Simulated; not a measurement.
# Simulated STM of Fe monolayer on Mo(110), started antiferromagnetic

Aim: Tersoff-Hamann images and vacuum spectra of Fe monolayer on Mo(110), started antiferromagnetic.

Calculated with an electronic-structure code; plane-wave DFT, PBE, built-in PAW, in the first sound run; inputs show where later runs differ.

In doubt: warnings of the run leave room for a lower electronic state, so energies may not be the lowest and differences between runs may mislead.

### Step 1. Starting point

The cell holds 10 atoms: 8 Mo and 2 Fe. Cell: a = 4.455 Å, b = 3.150 Å, c = 25.719 Å, α = 90.0°, β = 90.0°, γ = 90.0°. Vacuum lies along c.

### Step 2. Relaxation

The structure is relaxed first, because levels and dipoles at a surface follow the positions of the outer atoms.

input.yaml

```yaml
crystal:
  lattice:
    - [4.4547727215, 0.0, 0.0]
    - [0.0, 3.15, 0.0]
    - [0.0, 0.0, 25.718626612]
  atoms:
    - { symbol: Mo, position: [0.0, 0.0, 0.330499763] }
    - { symbol: Mo, position: [0.5, 0.5, 0.330499763] }
    - { symbol: Mo, position: [0.0, 0.5, 0.4171057235] }
    - { symbol: Mo, position: [0.5, 0.0, 0.4171057235] }
    - { symbol: Mo, position: [0.0, 0.0, 0.503711684] }
    - { symbol: Mo, position: [0.5, 0.5, 0.503711684] }
    - { symbol: Mo, position: [0.0, 0.5, 0.5903176445] }
    - { symbol: Mo, position: [0.5, 0.0, 0.5903176445] }
    - { symbol: Fe, position: [0.0, 0.0, 0.669500237], spin: 3.0 }
    - { symbol: Fe, position: [0.5, 0.5, 0.669500237], spin: -3.0 }
magnetization:
  spin_polarized: true
kpoints:
  mp_grid: { grid: [6, 9, 1] }
hamiltonian:
  xc: pbe
scf:
  occupations: { method: fermi_dirac, width: 0.1 }
  convergence: { dr2_threshold: 1.0e-08 }
efield:
  axis: 3
  dipole_correction: true
  ramp_position: 0.97
  ramp_width: 0.06
relax:
  f_tol: 0.015
  max_steps: 90
  constraints: [{ sites: [0, 1, 2, 3] }]
output:
  write_potential: true
  write_density: true
  volumetric_format: npy
```

The run is started by

```sh
dft run input.yaml --threads 4 --pin off --max-ram 12288MiB --backend cpu --events-out ev --progress --plain --runs-dir out
```

Numbers of over 12 decimals in the logs are rounded to 6 here.

The program printed:

```text
Engine: dft, aarch64-unknown-linux-gnu
Pseudopotentials: kind: paw
Pseudopotential: Mo, paw, valence charge 14, recommended cutoff 420 eV (normal), Mo.paw
Pseudopotential: Fe, paw, valence charge 16, recommended cutoff 420 eV (normal), Fe.paw
Functional definition: PBE
  parameter kappa = 0.804
  parameter beta = 0.066725
  exchange = pbe_x(kappa = kappa, mu = beta*pi^2/3)
  correlation = pbe_c(beta = beta)
Crystal: 10 atoms, lattice volume = 360.898 Å³
Basis set: ecut = 420 eV, 7065 PW (Γ), exchange–correlation on 60×48×360 points (8 copies of the dense FFT grid, shifted against one another)
Bands: 90, of which v1, the nominal top of the filled ones, is band 72 counted from 1 (71 counted from 0)
Symmetry: 4 space group operations
k-points: 20 of 54
Non-local potential: Mo, projectors of the file, l = 0: 3, l = 1: 2, l = 2: 2, l = 3: 1
Non-local potential: Fe, projectors of the file, l = 0: 3, l = 1: 2, l = 2: 3, l = 3: 1
PAW form: soft (Blöchl's): semilocal exchange-correlation on the pseudo side does not see the compensation charge
PAW one-centre angular grid: Mo, 590 points (default); XC on 64 Gauss nodes
PAW one-centre angular grid: Fe, 590 points (default); XC on 64 Gauss nodes
Initial density: superposition of atomic densities (neutral atoms: chi_scale 0, normalization atom)
Starting moments: Σ|m| = 6 μB on 2 of 10 sites
Initial wavefunctions: pseudopotential atomic-orbital guess
Functional: x = pbe(κ = 0.804, μ = 0.219515), c = pbe(β = 0.066725)
SCF iter   1: F=—  HF=-48609.266172 eV  |F-HF|=—  |Δ(HF+E_count)|=         —  Δρ=3.28e-2 (↑3.28e-2 ↓3.28e-2)  dr2=5.20e1  dr2_m=1.09e-1  M=0.000 μB ∫|m|=6.237 μB  β_m=0.30  ethr=3.10e-3  p=-0.000 e·Å  D=-1.11e-7 V/Å  ΔV_dip=0.00 eV  dr2_dipole=9.70e0  V_vac-E_F(+/−)=6.36/6.36 eV  ⟨swp⟩=8.3  Hψ=15889  notcnv=0
Mixer restart at iter 1: flushing history
efield: sawtooth ramp at fractional position 0.9700 (set: `efield.ramp_position`, or a place that a band, a saddle search or an elastic batch's reference lends), width 0.0600; the density the first Hamiltonian is built on has a dipole p = -0.000 e·Å; the dipole correction subtracts the counter field D = -1.11e-7 V/Å, which shifts the + side's vacuum level by +0.00 eV against the − side's; the planar-averaged density in the ramp window peaks in size at 1.1e-5 e/Å³
preconditioner: auto → LDOS  [metal: Δε(μ)=0.013 eV  Ē_g=4.452 eV  σ=0.100 eV  W_gap=0.03  n_scr=70 (ndim 8)  ℏωp=15.6 eV  f_vac=0.512  D(μ)=11.51/eV (n_scr^D=70)]
spin=Collinear: LDOS preconditioning applied to the charge; magnetization (m = ρ↑ − ρ↓) channel mixes plain (no charge-response kernel on spin).
SCF iter   2: F=—  HF=-48604.974783 eV  |F-HF|=—  |Δ(HF+E_count)|=    4.29e0  Δρ=1.93e-2 (↑1.93e-2 ↓1.92e-2)  dr2=1.42e1  dr2_m=6.01e-2  M=0.001 μB ∫|m|=6.315 μB  β_m=0.47  ethr=3.10e-3  p=-0.001 e·Å  D=-4.04e-4 V/Å  ΔV_dip=0.01 eV  dr2_dipole=1.81e0  V_vac-E_F(+/−)=5.72/5.71 eV  ⟨swp⟩=3.0  Hψ=7907  notcnv=0
density mixer auto → msr1: a metal under ldos (density of states about μ 2.10 of a free-electron gas's, 70 screened modes)
SCF iter   3: F=—  HF=-48603.795111 eV  |F-HF|=—  |Δ(HF+E_count)|=    1.18e0  Δρ=6.35e-3 (↑6.35e-3 ↓6.34e-3)  dr2=8.31e-1  dr2_m=1.87e-2  M=0.003 μB ∫|m|=6.430 μB  β_m=0.63  ethr=3.10e-3  p=0.013 e·Å  D=6.41e-3 V/Å  ΔV_dip=-0.16 eV  dr2_dipole=3.67e-1  V_vac-E_F(+/−)=4.80/4.97 eV  ⟨swp⟩=4.5  Hψ=7955  notcnv=0
SCF iter   4: F=—  HF=-48603.876019 eV  |F-HF|=—  |Δ(HF+E_count)|=   8.09e-2  Δρ=3.09e-3 (↑3.07e-3 ↓3.09e-3)  dr2=9.08e-2  dr2_m=1.47e-2  M=0.001 μB ∫|m|=6.411 μB  β_m=0.73  ethr=5.77e-4  p=0.025 e·Å  D=1.25e-2 V/Å  ΔV_dip=-0.32 eV  dr2_dipole=1.42e-2  V_vac-E_F(+/−)=4.55/4.87 eV  ⟨swp⟩=2.1  Hψ=5247  notcnv=0
SCF iter   5: F=—  HF=-48603.923706 eV  |F-HF|=—  |Δ(HF+E_count)|=         —  Δρ=3.62e-3 (↑3.62e-3 ↓3.55e-3)  dr2=8.30e-2  dr2_m=4.09e-2  M=0.001 μB ∫|m|=6.241 μB  β_m=0.73  ethr=6.31e-5  p=0.034 e·Å  D=1.71e-2 V/Å  ΔV_dip=-0.44 eV  dr2_dipole=4.78e-2  V_vac-E_F(+/−)=4.36/4.80 eV  ⟨swp⟩=2.1  Hψ=5499  notcnv=0
SCF iter   6: F=—  HF=-48603.920313 eV  |F-HF|=—  |Δ(HF+E_count)|=   3.39e-3  Δρ=1.30e-3 (↑1.26e-3 ↓1.30e-3)  dr2=6.21e-3  dr2_m=4.06e-3  M=0.000 μB ∫|m|=6.251 μB  β_m=0.84  ethr=5.77e-5  p=0.029 e·Å  D=1.47e-2 V/Å  ΔV_dip=-0.38 eV  dr2_dipole=7.22e-6  V_vac-E_F(+/−)=4.35/4.73 eV  ⟨swp⟩=2.1  Hψ=4587  notcnv=0
SCF iter   7: F=—  HF=-48603.923180 eV  |F-HF|=—  |Δ(HF+E_count)|=   2.87e-3  Δρ=1.06e-3 (↑1.06e-3 ↓1.03e-3)  dr2=1.24e-2  dr2_m=1.78e-3  M=0.000 μB ∫|m|=6.240 μB  β_m=0.84  ethr=4.31e-6  p=0.032 e·Å  D=1.61e-2 V/Å  ΔV_dip=-0.41 eV  dr2_dipole=3.37e-3  V_vac-E_F(+/−)=4.30/4.72 eV  ⟨swp⟩=3.0  Hψ=8016  notcnv=0
SCF iter   8: F=—  HF=-48603.920963 eV  |F-HF|=—  |Δ(HF+E_count)|=   2.22e-3  Δρ=2.76e-4 (↑2.76e-4 ↓2.74e-4)  dr2=7.41e-4  dr2_m=5.37e-5  M=0.000 μB ∫|m|=6.246 μB  β_m=0.73  ethr=4.31e-6  p=0.030 e·Å  D=1.49e-2 V/Å  ΔV_dip=-0.38 eV  dr2_dipole=1.06e-5  V_vac-E_F(+/−)=4.31/4.69 eV  ⟨swp⟩=2.0  Hψ=6982  notcnv=0
SCF iter   9: F=—  HF=-48603.920882 eV  |F-HF|=—  |Δ(HF+E_count)|=   8.16e-5  Δρ=1.07e-4 (↑1.07e-4 ↓1.04e-4)  dr2=4.15e-5  dr2_m=2.16e-5  M=0.000 μB ∫|m|=6.248 μB  β_m=0.84  ethr=5.15e-7  p=0.030 e·Å  D=1.49e-2 V/Å  ΔV_dip=-0.38 eV  dr2_dipole=9.82e-8  V_vac-E_F(+/−)=4.31/4.69 eV  ⟨swp⟩=2.9  Hψ=6662  notcnv=0
SCF iter  10: F=—  HF=-48603.920923 eV  |F-HF|=—  |Δ(HF+E_count)|=   4.12e-5  Δρ=5.40e-5 (↑5.31e-5 ↓5.40e-5)  dr2=3.58e-5  dr2_m=3.84e-6  M=0.000 μB ∫|m|=6.253 μB  β_m=0.72  ethr=2.88e-8  p=0.029 e·Å  D=1.47e-2 V/Å  ΔV_dip=-0.38 eV  dr2_dipole=3.56e-7  V_vac-E_F(+/−)=4.31/4.68 eV  ⟨swp⟩=3.0  Hψ=7891  notcnv=0
SCF iter  11: F=—  HF=-48603.920918 eV  |F-HF|=—  |Δ(HF+E_count)|=   4.89e-6  Δρ=2.33e-5 (↑2.33e-5 ↓2.33e-5)  dr2=2.42e-6  dr2_m=1.14e-6  M=0.000 μB ∫|m|=6.254 μB  β_m=0.81  ethr=2.49e-8  p=0.029 e·Å  D=1.47e-2 V/Å  ΔV_dip=-0.38 eV  dr2_dipole=4.19e-10  V_vac-E_F(+/−)=4.31/4.68 eV  ⟨swp⟩=2.1  Hψ=5784  notcnv=0
SCF iter  12: F=—  HF=-48603.920919 eV  |F-HF|=—  |Δ(HF+E_count)|=   9.02e-7  Δρ=9.77e-6 (↑9.77e-6 ↓9.06e-6)  dr2=1.06e-6  dr2_m=1.85e-7  M=-0.000 μB ∫|m|=6.257 μB  β_m=0.76  ethr=1.68e-9  p=0.029 e·Å  D=1.47e-2 V/Å  ΔV_dip=-0.38 eV  dr2_dipole=2.86e-7  V_vac-E_F(+/−)=4.31/4.68 eV  ⟨swp⟩=3.0  Hψ=7941  notcnv=0
SCF iter  13: F=—  HF=-48603.920919 eV  |F-HF|=—  |Δ(HF+E_count)|=   2.41e-7  Δρ=5.61e-6 (↑5.07e-6 ↓5.61e-6)  dr2=1.07e-7  dr2_m=8.63e-8  M=0.000 μB ∫|m|=6.258 μB  β_m=0.88  ethr=7.38e-10  p=0.029 e·Å  D=1.46e-2 V/Å  ΔV_dip=-0.38 eV  dr2_dipole=6.00e-8  V_vac-E_F(+/−)=4.31/4.68 eV  ⟨swp⟩=2.5  Hψ=6606  notcnv=0
[...]
SCF iter   5: F=—  HF=-48604.002958 eV  |F-HF|=—  |Δ(HF+E_count)|=   1.55e-5  Δρ=3.28e-5 (↑3.27e-5 ↓3.28e-5)  dr2=1.69e-5  dr2_m=2.54e-6  M=0.000 μB ∫|m|=5.893 μB  β_m=0.74  ethr=6.94e-9  p=0.032 e·Å  D=1.59e-2 V/Å  ΔV_dip=-0.41 eV  dr2_dipole=6.58e-6  V_vac-E_F(+/−)=4.26/4.67 eV  ⟨swp⟩=3.0  Hψ=7828  notcnv=0
SCF iter   6: F=—  HF=-48604.002957 eV  |F-HF|=—  |Δ(HF+E_count)|=   5.27e-7  Δρ=1.09e-5 (↑1.09e-5 ↓1.05e-5)  dr2=9.79e-7  dr2_m=1.20e-7  M=0.000 μB ∫|m|=5.892 μB  β_m=0.62  ethr=6.94e-9  p=0.032 e·Å  D=1.59e-2 V/Å  ΔV_dip=-0.41 eV  dr2_dipole=5.63e-9  V_vac-E_F(+/−)=4.26/4.67 eV  ⟨swp⟩=2.0  Hψ=6703  notcnv=0
SCF iter   7: F=—  HF=-48604.002957 eV  |F-HF|=—  |Δ(HF+E_count)|=   1.68e-7  Δρ=2.62e-6 (↑2.62e-6 ↓2.51e-6)  dr2=2.40e-7  dr2_m=1.40e-8  M=0.000 μB ∫|m|=5.893 μB  β_m=0.74  ethr=6.80e-10  p=0.032 e·Å  D=1.59e-2 V/Å  ΔV_dip=-0.41 eV  dr2_dipole=1.21e-7  V_vac-E_F(+/−)=4.26/4.67 eV  ⟨swp⟩=3.1  Hψ=7585  notcnv=0
SCF iter   8: F=—  HF=-48604.002957 eV  |F-HF|=—  |Δ(HF+E_count)|=   1.21e-7  Δρ=1.42e-6 (↑1.26e-6 ↓1.42e-6)  dr2=3.04e-8  dr2_m=4.02e-9  M=-0.000 μB ∫|m|=5.892 μB  β_m=0.69  ethr=1.67e-10  p=0.032 e·Å  D=1.60e-2 V/Å  ΔV_dip=-0.41 eV  dr2_dipole=8.07e-9  V_vac-E_F(+/−)=4.26/4.67 eV  ⟨swp⟩=2.5  Hψ=5356  notcnv=0
SCF iter   9: F=—  HF=-48604.002957 eV  |F-HF|=—  |Δ(HF+E_count)|=   1.28e-8  Δρ=7.22e-7 (↑7.22e-7 ↓6.37e-7)  dr2=6.84e-9  dr2_m=9.55e-10  M=-0.000 μB ∫|m|=5.892 μB  β_m=0.60  ethr=2.11e-11  p=0.032 e·Å  D=1.60e-2 V/Å  ΔV_dip=-0.41 eV  dr2_dipole=1.59e-9  V_vac-E_F(+/−)=4.26/4.67 eV  ⟨swp⟩=2.9  Hψ=6804  notcnv=0
SCF iter  10: F=—  HF=-48604.002957 eV  |F-HF|=—  |Δ(HF+E_count)|=   1.91e-9  Δρ=7.88e-7 (↑7.88e-7 ↓4.97e-7)  dr2=2.29e-8  dr2_m=2.43e-10  M=0.000 μB ∫|m|=5.892 μB  β_m=0.45  ethr=4.75e-12  p=0.032 e·Å  D=1.60e-2 V/Å  ΔV_dip=-0.41 eV  dr2_dipole=8.86e-9  V_vac-E_F(+/−)=4.26/4.67 eV  ⟨swp⟩=2.2  Hψ=4963  notcnv=0
SCF iter  11: F=-48604.002957 eV  HF=-48604.002957 eV  |F-HF|=4.37e-9  |Δ(HF+E_count)|=  4.73e-10  Δρ=4.40e-7 (↑4.40e-7 ↓2.30e-7)  dr2=3.73e-9  dr2_m=1.48e-10  M=-0.000 μB ∫|m|=5.892 μB  ethr=4.75e-12  p=0.032 e·Å  D=1.60e-2 V/Å  ΔV_dip=-0.41 eV  dr2_dipole=1.53e-9  V_vac-E_F(+/−)=4.26/4.67 eV  ⟨swp⟩=6.7  Hψ=19936  notcnv=0
SCF 4 converged in 11 iterations: F = -48604.002957 eV  dr2 = 3.73e-9
relax step   4: F+E_penalty+E_count = -48604.00295726 eV  Δ(F+E_penalty+E_count) = -9.043e-4 eV  max|allowed force component| = 3.009e-3 eV/Å  Δτ_max = 0.0179 Å  (11 SCF iters, accepted)
NSCF: frozen V_eff on 20 k-points
the band table was solved once a step of the walk had ended and its energy, with any forces and stress, was formed, with the checks that follow a solve (15097 applications of the Hamiltonian). They found nothing against the state; the energy, forces and stress were not computed again (output.eigenvalues in the input reference)
WARN: The output density's exchange-correlation potential varies sharply where the density is thin. Do not read a vacuum level from v_tot or v_xc, or from such a field of the output density. On a cell that repeats whose density bears no net charge and no dipole along the vacuum's axis use v_es (v_loc + v_h of the components); under efield.dipole_correction with no amplitude use v_es + v_field, which holds any externa [...]
WARN: an SCF from ferromagnetic starting moments (0.00, 0.00, 0.00, 0.00, 0.00, 0.00, 0.00, 0.00, -3.00, -3.00 Bohr magnetons, atom by atom) was not made, by what the run has read of turns of its moments that order reads lower: the deck asks for what bars it, or types moments that do (magnetization.spin_polarized, in the input reference, names some of the keys), or the run goes by scf.lower_state_search: light, the default, which as a rule tries one only behind a close that has lost an order of both signs, or on which an open d or half-filled 4f shell of a PAW file has lost a moment that was set nearer to Hund's than to what is left; [rest of the remark cut]
SCF converged after 11 iterations
Magnetization: -0.0000 μB (72.0000 up, 72.0000 down)
Absolute magnetization: 5.8965 μB (∫|ρ↑−ρ↓|, with the PAW one-centre terms)
Spin contamination: 2.4363 ħ² per cell (⟨S²⟩ above its minimum at these occupations)
Per-site moments (μB) at R_I (Å): [(0.080936, 1.125292), (-0.080936, 1.125292), (-0.029644, 1.125292), (0.029644, 1.125292), (0.036289, 1.125292), (-0.036289, 1.125292), (-0.129710, 1.021860), (0.129711, 1.021860), (2.377554, 1.021860), (-2.377560, 1.021860)]
Free energy (F): -48604.002957 eV
Harris-Foulkes:  -48604.002957 eV  (|F-HF|=4.37e-9)
Internal energy: -48603.663710 eV  (E = F + TS)
E sigma→0 (E₀):  -48603.833334 eV
Entropy (-TS):   -0.339247 eV (-33.925 meV/atom)
Fermi energy:    5.943843 eV
Dipole field:    D = 0.015995 V/Å  (p = 0.031901 e·Å, saw-weighted, corrected)
Work function:   Φ+ = 4.2609 eV   Φ− = 4.6723 eV
Levels:          The Fermi level and band energies are counted from a zero that moves with the ramp; work functions are not
--- Per-component energies (eV) ---
  E_band       = -2952.185451
  E_kinetic    = 4215.028996
  E_local      = -202692.437763  (includes V_loc(G=0)·N_el)
  E_nonlocal   = 1589.005977
  E_hartree    = 98909.421158
  E_xc         = -1695.193668
  E_vxc        = -2124.030293  (∫ρ·V_xc dr)
  E_paw        = -28347.792684  (= ΣΔE_a)
  E_vpaw       = -1758.212568  (= ΣTr[D̂ρ^β])
  E_aug_tail   = 0.002077  (compensation charges beyond the density's cutoff)
  E_efield     = 0.000255  (sawtooth field / dipole correction)
  E_vefield    = -0.385828  (∫n·V_field dr)
  E_ewald      = 79418.301941
  E_smearing   = -0.339247  (= −TS)
  E_closure    = 0.000000  (closes the sum)
  Σ components = -48604.002957   (vs F -48604.002957, Δ=0.00e0)
--- Forces (eV/Å), atoms counted from 1 ---
  atom   1  Mo     0.00000000     0.00000000     0.54299995
  atom   2  Mo     0.00000000     0.00000000     0.54299991
  atom   3  Mo     0.00000000    -0.00000000    -0.54708206
  atom   4  Mo     0.00000000    -0.00000000    -0.54708159
  atom   5  Mo     0.00000000     0.00000000     0.00300900
  atom   6  Mo     0.00000000     0.00000000     0.00300692
  atom   7  Mo     0.00000000     0.00000000     0.00013481
  atom   8  Mo     0.00000000     0.00000000     0.00012417
  atom   9  Fe     0.00000000     0.00000000     0.00092871
  atom  10  Fe     0.00000000     0.00000000     0.00092915
  max |Σ_I F_I| component: 3.10e-5 eV/Å
--- Band table (eV; the first three rows and the last of 40) ---
  k-point 0 ↑: bands = [... 68 lower, 5.6823, 5.7497, 6.2228, 6.4901, 6.6982, 6.7372, 6.7866, 6.9227, ... 14 higher]
  k-point 1 ↑: bands = [... 68 lower, 5.6336, 5.6582, 6.0856, 6.2773, 6.4605, 6.5550, 6.7136, 7.0042, ... 14 higher]
  k-point 2 ↑: bands = [... 68 lower, 5.2617, 5.4945, 5.6934, 6.0429, 6.1123, 6.4580, 6.4698, 6.8178, ... 14 higher]
  k-point 19 ↓: bands = [... 68 lower, 6.1036, 6.1060, 6.3875, 6.5590, 7.1236, 7.1517, 7.3209, 7.3555, ... 14 higher]
--- Relaxed structure (4 steps of the walk, 4 accepted, 0 SCFs on fresh bases) ---
  F+E_penalty+E_count = -48604.00295726 eV   max|allowed force component| = 3.009e-3 eV/Å
  atoms:
    - { symbol: Mo, position: [0.0, 0.0, 0.330499763] }
    - { symbol: Mo, position: [0.5, 0.500000, 0.330499763] }
    - { symbol: Mo, position: [0.0, 0.500000, 0.4171057235] }
    - { symbol: Mo, position: [0.5, 0.0, 0.4171057235] }
    - { symbol: Mo, position: [0.0, 1.9215980206646086e-19, 0.504136] }
    - { symbol: Mo, position: [0.5, 0.500000, 0.504136] }
    - { symbol: Mo, position: [0.0, 0.500000, 0.591855] }
    - { symbol: Mo, position: [0.5, 6.969594202607145e-19, 0.591855] }
    - { symbol: Fe, position: [0.0, -1.4949472971954128e-18, 0.666202] }
    - { symbol: Fe, position: [0.5, 0.500000, 0.666202] }
```

The job ended after 4 min (4 threads of Arm Neoverse V1, shared host; peak memory 1.6 GiB; 16 min of CPU time).

The steps of the relaxation:

```tsv
step	energy less that of the first step (eV)	largest force component (eV/Å)
1	0.0000	0.6931
2	-0.0744	0.1362
3	-0.0811	0.0363
4	-0.0820	0.0030
```

Forces are held to the 4 operations that the run works with; a distortion that breaks them can't arise in this run.

The atoms that moved most (Å):

```tsv
atom	dx	dy	dz	length
Fe9	0.000	0.000	-0.085	0.085
Fe10	0.000	0.000	-0.085	0.085
Mo8	0.000	0.000	0.040	0.040
Mo7	0.000	0.000	0.040	0.040
Mo6	0.000	0.000	0.011	0.011
Mo5	0.000	0.000	0.011	0.011
```

Numbers from this step:

```yaml
energy_at_zero_smearing: -48603.8333 eV
work_function_upper_face: 4.261 eV
work_function_lower_face: 4.672 eV
dipole_along_the_normal: 0.03190 e·Å
step_between_the_vacuum_levels: -0.4114 eV
```

Site moment by atom:

```tsv
atom	site moment (μB)
Mo1	0.08
Mo2	-0.08
Mo3	-0.03
Mo4	0.03
Mo5	0.04
Mo6	-0.04
Mo7	-0.13
Mo8	0.13
Fe9	2.38
Fe10	-2.38
```

The relaxation took 4 steps and lowered the energy by 0.082 eV; the largest force on the free atoms ends at 0.0030 eV/Å.

The work function of the upper face is 4.26 eV.

(Continued in part 2 of 5.)

[Logs are printed without paths, hosts, clocks, repeated set-up lines and the standing remarks that a program may print on its own settings, such as how far it seeks lower states.]

[Hosts, paths, dates, database ids (printed as entryN), source tags and the programs' standing remarks are cut or masked in the printed files.]
